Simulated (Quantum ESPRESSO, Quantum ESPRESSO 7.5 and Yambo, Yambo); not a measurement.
# Ti2CO2 (MXene monolayer): Bethe-Salpeter spectra with Yambo

Wanted: excitons and ε₂ of Ti2CO2 (MXene monolayer), with cost.

Main program and level: Quantum ESPRESSO 7.5 and Yambo 5.3.0; PBE and many-body steps on it, plane waves.

### 1. The structure

The cell holds 5 atoms: 1 C, 2 Ti and 2 O. Cell: a = 3.029 Å, b = 3.029 Å, c = 18.000 Å, α = 90.0°, β = 90.0°, γ = 120.0°. Vacuum lies along c.

The structure was relaxed with PBE. The runs that relaxed it are not among those shown.

### 2. Empty states on the mesh, 6×6×1 mesh, 87 bands

This step: Quantum ESPRESSO 7.5; DFT, PBE, plane waves, norm-conserving pseudopotentials.

The sums over transitions need many empty states on a uniform mesh; this step solves for them.

pw.in reads:

```
&control
  calculation = 'nscf'
  prefix = 'x'
  outdir = 'o'
  pseudo_dir = 'pseudo'
/
&system
  ibrav = 0
  nat = 5
  ntyp = 3
  ecutwfc = 76.0
  nbnd = 87
  force_symmorphic = .true.
/
&electrons
  conv_thr = 1e-9
  electron_maxstep = 80
  diago_full_acc = .true.
  diago_thr_init = 5e-6
/
ATOMIC_SPECIES
  C 12.011 C.upf
  Ti 47.867 Ti.upf
  O 15.999 O.upf
CELL_PARAMETERS angstrom
  3.0291313401 -0.0000000000 0.0000000000
  -1.5145656700 2.6233046919 0.0000000000
  0.0000000000 0.0000000000 18.0000000000
ATOMIC_POSITIONS crystal
  C 0.0000000000 0.0000000000 0.5000000000
  Ti 0.3333333333 0.6666666667 0.5725987754
  Ti 0.6666666667 0.3333333333 0.4274012246
  O 0.6666666667 0.3333333333 0.6228030389
  O 0.3333333333 0.6666666667 0.3771969611
K_POINTS automatic
  6 6 1 0 0 0
```

On the command line:

```
$ OMP_NUM_THREADS=1 mpirun -n 4 pw.x -nk 4 -in pw.in > pw.out
```

Output:

```text
Program PWSCF v.7.5 starts

     This program is part of the open-source Quantum ESPRESSO suite
     for quantum simulation of materials; please cite
         "P. Giannozzi et al., J. Phys.:Condens. Matter 21 395502 (2009);
         "P. Giannozzi et al., J. Phys.:Condens. Matter 29 465901 (2017);
         "P. Giannozzi et al., J. Chem. Phys. 152 154105 (2020);
     in publications or presentations arising from this work. More details at

     Atomic positions and unit cell read from directory:
     o/x.save/

     Message from routine setup:
[...]
25.5180  25.7115  26.2756  26.7476  27.1172  27.6139  28.1646  28.7579
    28.9459  29.3169  30.4296  30.6263  31.0888  31.6905  31.8029  32.1788
    32.3992  33.0604  33.0984  33.8798  34.0879  34.1752  34.2890

          k = 0.0000-0.5774 0.0000 ( 10810 PWs)   bands (ev):

     [... further k-points ...]

     highest occupied, lowest unoccupied level (ev):     0.7887    1.1335

     XML data file, pseudopotentials, collected wavefunctions

=------------------------------------------------------------------------------=
   JOB DONE.
=------------------------------------------------------------------------------=
```

Wall time 13 s (4 MPI ranks of Arm Neoverse V1, shared host); peak memory 0.62 GiB; 53 s of CPU time.

Numbers from this step:

```
gap                                                           : 0.3448 eV
k of the valence top                                          : 0, 0, 0
k of the conduction bottom                                    : 0, -0.5, 0
least direct gap                                              : 0.6500 eV
k points computed                                             : 7
lowest point of the top converged band, above the valence top : 30.69 eV
```

On this mesh the gap is 0.345 eV.

The density comes from a self-consistent run that is not shown.

### 3. Conversion and set-up

This step: Yambo 5.3.0; conversion and set-up on PBE, plane waves, norm-conserving pseudopotentials.

The states are converted to the many-body program's format and the q mesh is built.

On the command line:

```
$ (cd o/x.save; p2y > p2y.log; mv SAVE ../..); yambo > setup.log
```

Output:

```text
 Yambo, version 5.3.0

 [02] CORE Variables Setup
 =========================

  [02.01] Unit cells
  ==================

  Cell kind             :  HCP
  Atoms in the cell     :  C  Ti  O
  number of C  atoms    :  1
  number of Ti atoms    :  2
  number of O  atoms    :  2

  List of atomic masses
  Mass of C     :  12.01100
  Mass of Ti    :  47.86700
  Mass of O     :  15.99900

  List of atomic coordinates    : [cc]
  C1       :   0.00000   0.00000  17.00754  order 1
  Ti1       : -0.22322E-09   3.3049       19.477      order 2
[...]
BZ  Q-points                                      :   36

 K/Q-points units:
 rlu = crystal or reduced units; cc = cartesian coordinates; iku = interal k-units

 Q [1]          [rlu]:  0.000000  0.000000  0.000000
 Q [2]          [rlu]:  0.24094E-17  0.16667       0.0000
 Q [3]          [rlu]:  0.48188E-17  0.33333       0.0000
 Q [4]          [rlu]: -0.72281E-17 -0.50000       0.0000
 Q [5]          [rlu]:  0.166667  0.166667  0.000000
 Q [6]          [rlu]:  0.166667  0.333333  0.000000
 Q [7]          [rlu]:  0.333333  0.333333  0.000000

  [03.01] X indexes
  =================

   [03.01.01] Sigma indexes
   ========================

 [06] Game Over & Game summary
```

### 4. Screening and self-energy, 6×6×1 mesh, 87 bands, screening to 129.3 eV

Now the one-shot GW correction: screening in the RPA, then the self-energy of the levels asked for.

This step: G0W0 on PBE, plane waves, norm-conserving pseudopotentials.

gw1.in reads:

```
HF_and_locXC
gw0
dyson
ppa
em1d
rim_cut
rim_w
RandQpts= 3000000
RandGvec= 100 RL
CUTGeo= "slab z"
RandGvecW= 9 RL
EXXRLvcs= 76 Ry
VXCRLvcs= 304 Ry
Chimod= "HARTREE"
% BndsRnXp
 1 | 87 |
%
NGsBlkXp= 9.5 Ry
% LongDrXp
 1 | 1 | 0 |
%
% GbndRnge
 1 | 87 |
%
DysSolver= "n"
ExtendOut
PPAPntXp= 27.21138 eV
% QPkrange
 1 | 7 | 18 | 26 |
%
```

On the command line:

```
$ OMP_NUM_THREADS=1 mpirun -n 4 yambo -F gw1.in -J gw1 -C gw1 > gw1.log
```

Output:

```text
 Yambo, version 5.3.0

 [02] CORE Variables Setup
 =========================

  [... cell, symmetries and grids as in the set-up ...]

  [02.05] Energies & Occupations
  ==============================

  [X] === General ===
  [X] Electronic Temperature                        :  0.000000  0.000000 [eV K]
  [X] Bosonic    Temperature                        :  0.000000  0.000000 [eV K]
  [X] Finite Temperature mode                       : no
  [X] El. density                                   :  0.27965E+24 [cm-3]
[...]
Sc bands terminator                              : no
  Sx RL components                                 :  10745

  QP @ state[ 1 ] K range                          :   1   7
  QP @ state[ 1 ] b range                          :  18  26
  GF energies kind                                 : Perdew, Burke & Ernzerhof(X)+Perdew, Burke & Ernzerhof(C)
  GF WF`s kind                                     : Perdew, Burke & Ernzerhof(X)+Perdew, Burke & Ernzerhof(C)
  Xs energies kind                                 : Perdew, Burke & Ernzerhof(X)+Perdew, Burke & Ernzerhof(C)
  Xs WF`s kind                                     : Perdew, Burke & Ernzerhof(X)+Perdew, Burke & Ernzerhof(C)

 [14] Game Over & Game summary
```

This step gave:

```yaml
g0w0_gap_on_the_mesh: 0.9172 eV
starting_gap_on_the_mesh: 0.3448 eV
k_of_the_valence_top: 0, 0, 0
k_of_the_conduction_bottom: 0, -0.5, 0
least_direct_g0w0_gap_on_the_computed_points: 1.394 eV
```

The gap on the mesh goes from 0.34 eV to 0.92 eV, a correction of +0.57 eV.

The gap opens by 0.572 eV; the next steps shift the empty bands rigidly by 0.744 eV, the correction at the start's least direct gap.

### 5. Excitons

Light makes an electron and a hole together. The Bethe-Salpeter equation adds their screened attraction and their exchange, in a window of bands around the gap.

This step: Bethe-Salpeter equation on PBE with a scissors shift, plane waves, norm-conserving pseudopotentials.

bse2.in reads:

```
optics
bss
bse
em1s
dipoles
rim_cut
rim_w
RandQpts= 3000000
RandGvec= 100 RL
CUTGeo= "slab z"
RandGvecW= 9 RL
Chimod= "HARTREE"
BSKmod= "SEX"
BSEmod= "resonant"
BSSmod= "d"
BSENGexx= 30 Ry
BSENGBlk= 6 Ry
% BSEQptR
 1 | 1 |
%
% BSEBands
 14 | 28 |
%
% BEnRange
 0 | 6 | eV
%
% BDmRange
 0.1 | 0.1 | eV
%
BEnSteps= 121
% BLongDir
 1 | 0 | 0 |
%
% BndsRnXs
 1 | 51 |
%
NGsBlkXs= 6 Ry
% LongDrXs
 1 | 1 | 0 |
%
% KfnQP_E
 0.744 | 1.0 | 1.0 |
%
WRbsWF
```

On the command line:

```
$ OMP_NUM_THREADS=1 mpirun -n 4 yambo -F bse2.in -J bse2 -C bse2 > bse2.log
```

Output:

```text
 Yambo, version 5.3.0

 [02] CORE Variables Setup
 =========================

  [... cell, symmetries and grids as in the set-up ...]

  [02.05] Energies & Occupations
  ==============================

  [X] === General ===
  [X] Electronic Temperature                        :  0.000000  0.000000 [eV K]
  [X] Bosonic    Temperature                        :  0.000000  0.000000 [eV K]
  [X] Finite Temperature mode                       : no
  [X] El. density                                   :  0.27965E+24 [cm-3]
  [X] Fermi Level                                   :  0.788701 [eV]

  [X] === Gaps and Widths ===
  [X] Conduction Band Min                           :  0.344791 [eV]
  [X] Valence Band Max                              :  0.000000 [eV]
  [X] Filled Bands                                  :  20
  [X] Empty Bands                                   :   21   87
  [X] Direct Gap                                    :  0.649980 [eV]
  [X] Direct Gap localized at k                     :  1
  [X] Indirect Gap                                  :  0.344791 [eV]
  [X] Indirect Gap between kpts                     :   1   4
  [X] Last valence band width                       :  2.814655 [eV]
  [X] 1st conduction band width                     :  0.804903 [eV]

 [03] Transferred momenta grid and indexing
 ==========================================

 [BZ sampling] Q-grid is User defined and/or read from the database

 IBZ Q-points                                      :   7
 BZ  Q-points                                      :   36

 K/Q-points units:
 rlu = crystal or reduced units; cc = cartesian coordinates; iku = interal k-units

 Q [1]          [rlu]:  0.000000  0.000000  0.000000
 Q [2]          [rlu]:  0.24094E-17  0.16667       0.0000
 Q [3]          [rlu]:  0.48188E-17  0.33333       0.0000
 Q [4]          [rlu]: -0.72281E-17 -0.50000       0.0000
 Q [5]          [rlu]:  0.166667  0.166667  0.000000
 Q [6]          [rlu]:  0.166667  0.333333  0.000000
 Q [7]          [rlu]:  0.333333  0.333333  0.000000

  [03.01] X + BSE indexes
  =======================

   [03.01.01] Sigma indexes
   ========================

 [04] Coloumb potential Random Integration (RIM)
 ===============================================

 Performing RIM of v_slab

  [04.01] RIM initialization
  ==========================

  * Diagonal components only detected *

  8 x (sBL volume)        :  0.057107 [a.u.]
  sBZ random points       :  3000000
  Points outside the sBZ  :  24000829
  RL volume               :  0.256983 [a.u.]
  Integrated volume       :  0.256974 [a.u.]

  [04.02] RIM integrals
  =====================

  Gamma point sphere radius             :  0.049601 [a.u.]
  Points outside the sphere             :  2398884
  [Int_sBZ(q=0) 1/q^2]*(Vol_sBZ)^(-1/3) =:  7.639465
                                 should be <:  7.795600

  Summary of Coulomb integrals for non-metallic bands |Q|[au] RIM/Bare

  Q [1] 0.100000E-4 0.979971 * Q [2] 0.211242 1.100309
  Q [5] 0.365883 1.045735 * Q [3] 0.422485 1.035030
  Q [6] 0.558895 1.020295 * Q [4] 0.633727 1.015708
  Q [7] 0.731765 1.011777
  Non-periodic chartesian directions : none
  Optical renormalization            :  34.01507 [au]
  Polarizability dimension           : length

 [05] Coloumb potential CutOffslab
 =================================

 Cut directionsZ
 Slab Cutoff:Z
 Symmetry test passed : yes

 [WARNING] [BS] User bands 14-28 break level degeneracy

 [06] External/Internal QP corrections
 =====================================

 [QP_apply] Action to be applied: USER defined scissor

  [06.01]  QP corrections report
  ==============================

  [K+QP] === General ===
  [K+QP] Electronic Temperature                     :  0.000000  0.000000 [eV K]
  [K+QP] Bosonic    Temperature                     :  0.000000  0.000000 [eV K]
  [K+QP] Finite Temperature mode                    : no
  [K+QP] El. density                                :  0.27965E+24 [cm-3]
  [K+QP] Fermi Level                                :  0.000000 [eV]

[...]
[WARNING] [r,Vnl^pseudo] included in position and velocity dipoles.

  [WARNING] In case H contains other non local terms, these are neglected

 [08] Static Dielectric Matrix
 =============================

 [WR./bse2//ndb.em1s]------------------------------------------------------------
  Brillouin Zone Q/K grids (IBZ/BZ)                :    7   36    7   36
  RL vectors                                       :  13559 [WF]
  Coulomb cutoff potential                         : slab z
  Electronic Temperature                           :  0.000000 [K]
  Bosonic    Temperature                           :  0.000000 [K]
  Static diel. fun.  energies                      : Perdew, Burke & Ernzerhof(X)+Perdew, Burke & Ernzerhof(C)
  wavefunctions                                    : Perdew, Burke & Ernzerhof(X)+Perdew, Burke & Ernzerhof(C)
  Global Gauge                                     : length
  X matrix size                                    :  243
  X band range                                     :    1   51
  X e/h energy range                               : -1.000000 -1.000000 [eV]
  X Time ordering                                  : T
  X Hxc Kernel                                     : HARTREE
  X Drude frequency                                :  0.000000  0.000000
  X poles                                          :  100.0000 [o/o]
  RL vectors in the sum                            :  13559
  [r,Vnl] included                                 : yes
  Field direction                                  :  0.707107E-5  0.707107E-5   0.00000
  BZ energy Double Grid                            : no
  BZ energy DbGd points                            : 0
  BZ Q point size factor                           : -1.000000
  X Optical Averaged directions                    : none

 [09] Bethe Salpeter Equation driver
 ===================================

 [WARNING] Coulomb cutoff at q=0. Default/Suggested Lkind= bar

  [09.01] Bethe Salpeter Equation @q1
  ===================================

   [09.01.01] Transition pre-analysis @q1
   ======================================

   [09.01.02] Transition Groups build-up @q1
   =========================================

   [BSK] Transition groups (total):  14
   [BSK] Size (resonant):  2016
   [BSK]         (total):  2016
   [BSK] N. of matrices :  1

   [09.01.03] Loading Dipoles @q1
   ==============================

   [09.01.04] Independent Particles properties @q1
   ===============================================

   Optical renormalization       :  34.01507 [a.u.]
   Polarizability dimension      : length

   ==========================================================

   [BSE] Exchange components :  2627
   [BSE] Correlation components :   243  1471

    [09.01.05.01] RIM-W interpolation
    =================================

    [WARNING] RIM-W works only for 2D semiconductors with slab cutoff
    Found compatible q grid: 2D
    q_min[ 1 ]:  0.16667      0.38375E-11   0.0000     [rlu]
     0.166667  0.083333  0.000000 [iku]
    q_min[ 2 ]:  0.73362E-11  0.16667       0.0000     [rlu]
     0.73362E-11  0.16667       0.0000     [iku]
    G-vectors :   9
    G-vectors loaded:   65
    Number of interpolated frequencies:  1

    Evaluating coefficients q = 0

    [09.01.05.02] RIM-W integrals
    =============================

    8 x (sBL volume)        :  0.057107 [a.u.]
    sBZ random points       :  3000000
    Points outside the sBZ  :  24000829
    RL volume               :  0.256983 [a.u.]
    Integrated volume       :  0.256974 [a.u.]

    [09.01.05.03] RIM integrals
    ===========================

    Comparison between head Wc = W - v averages: < Wc > [au] RIM-W/RIM

     < -Wc [Q = 1] > 0.568502E-1 0.247887E-3 * < -Wc [Q = 2] > 0.004504 0.004274
     < -Wc [Q = 3] > 0.728277E-3 0.712367E-3 * < -Wc [Q = 4] > 0.240788E-3 0.238252E-3
     < -Wc [Q = 5] > 0.001071 0.001041 * < -Wc [Q = 6] > 0.341664E-3 0.337651E-3
     < -Wc [Q = 7] > 0.157956E-3 0.156715E-3

    Comparison between head Wc = W - v averages: < Wc > [au] RIM-W/RIM

     < -Wc [G = 1,G`=0] > 0.568502E-1 0.247887E-3 * < -Wc [G = 2,G`=0] >-0.003514 0.000000
     < -Wc [G = 3,G`=0] >-0.003514 0.000000 * < -Wc [G = 4,G`=0] > 0.143676E-3  0.00000
     < -Wc [G = 5,G`=0] > 0.143656E-3  0.00000 * < -Wc [G = 6,G`=0] > 0.156012E-3  0.00000
     < -Wc [G = 7,G`=0] > 0.156021E-3  0.00000 * < -Wc [G = 8,G`=0] >-0.573387E-4  0.00000
     < -Wc [G = 9,G`=0] >-0.573359E-4  0.00000

    [09.01.05.04] Screened interaction header I/O
    =============================================

    [09.01.05.05] Main kernel loop
    ==============================

    [09.01.05.06] Wave-Function Phases
    ==================================

    [BSE] WF phases found       :  72.69841 [o/o]

   [09.01.06] BSE solver(s) @q1
   ============================

   [09.01.07] Diago Solver @q1
   ===========================

 [12] Game Over & Game summary
```

This step gave:

| Quantity | Value |
| --- | --- |
| transitions in the window | 2016 |
| direct gap of the transition levels | 1.394 eV |
| lowest state | 0.9834 eV |
| first strong exciton (over a fiftieth of the strongest listed) | 0.9908 eV |
| binding of the lowest state below the direct gap | 0.4106 eV |

The lowest state lies at 0.983 eV, 0.411 eV under the direct gap.

Lines within 3 meV are set at the lowest of them, and the highest group, which the list may cut short, is left out. Lines of the exciton spectrum (strongest = 100):

```csv
position (eV),lines merged,"strength, relative"
0.983,1,0.0
0.991,2,100
0.994,1,0.5
1.786,1,0.2
1.793,2,0.3
1.801,1,0.0
1.864,2,8.9
2.002,2,4.2
2.007,2,0.1
2.046,1,0.7
2.051,1,0.0
2.061,2,25
2.066,2,0.0
2.076,2,0.0
```

The Im polarisability of the sheet has structure finer than the step of the table below, so its rows give means over 0.2 eV, whole bins alone (the curve runs from 0 to 6 eV). Peaks (eV: height): BSE 1.00: 128, 2.05: 46.7; no electron-hole interaction 1.40: 123, 2.50: 39.6.

Sheet polarisability (bohr); field along x; broadening 0.1 eV; transition window only. Limits: finite bands, cutoff and mesh; exciton not shown settled in the k mesh. Im polarisability of the sheet against photon energy; means over each step:

```csv
photon energy (eV),BSE,no electron-hole interaction
0.2,2.35,1.06
0.4,4.04,1.47
0.6,8.85,2.22
0.8,33.3,3.81
1.0,99.6,8.29
1.2,29.1,30.8
1.4,9.70,95.4
1.6,8.02,28.7
1.8,17.9,9.11
2.0,37.7,6.60
2.2,32.5,12.0
2.4,19.9,29.6
2.6,14.2,33.4
2.8,7.82,28.9
3.0,8.68,16.1
3.2,5.47,9.78
3.4,6.38,9.74
3.6,6.63,5.69
3.8,7.77,6.34
4.0,7.89,6.55
4.2,13.3,7.72
4.4,14.4,6.78
4.6,10.7,9.66
4.8,14.8,12.7
5.0,8.19,9.31
5.2,7.15,14.4
5.4,10.8,10.8
5.6,11.4,6.79
5.8,7.09,8.45
```

The program warns that the window of bands cuts a degenerate level, which breaks the symmetry of states and spectrum.

[end of part 1 of 3]

[Paths, hosts, dates, memory and timing lines, banners, echoed tables and standing remarks are left out of the program output.]

[Logs are printed without paths, hosts, clocks, repeated set-up lines and the standing remarks that a program may print on its own settings, such as how far it seeks lower states.]

[Runs of the session that timed out or met a known fault of the program may be left out.]

[Hosts, paths, dates, database ids (printed as entryN), source tags and the programs' standing remarks are cut or masked in the printed files.]
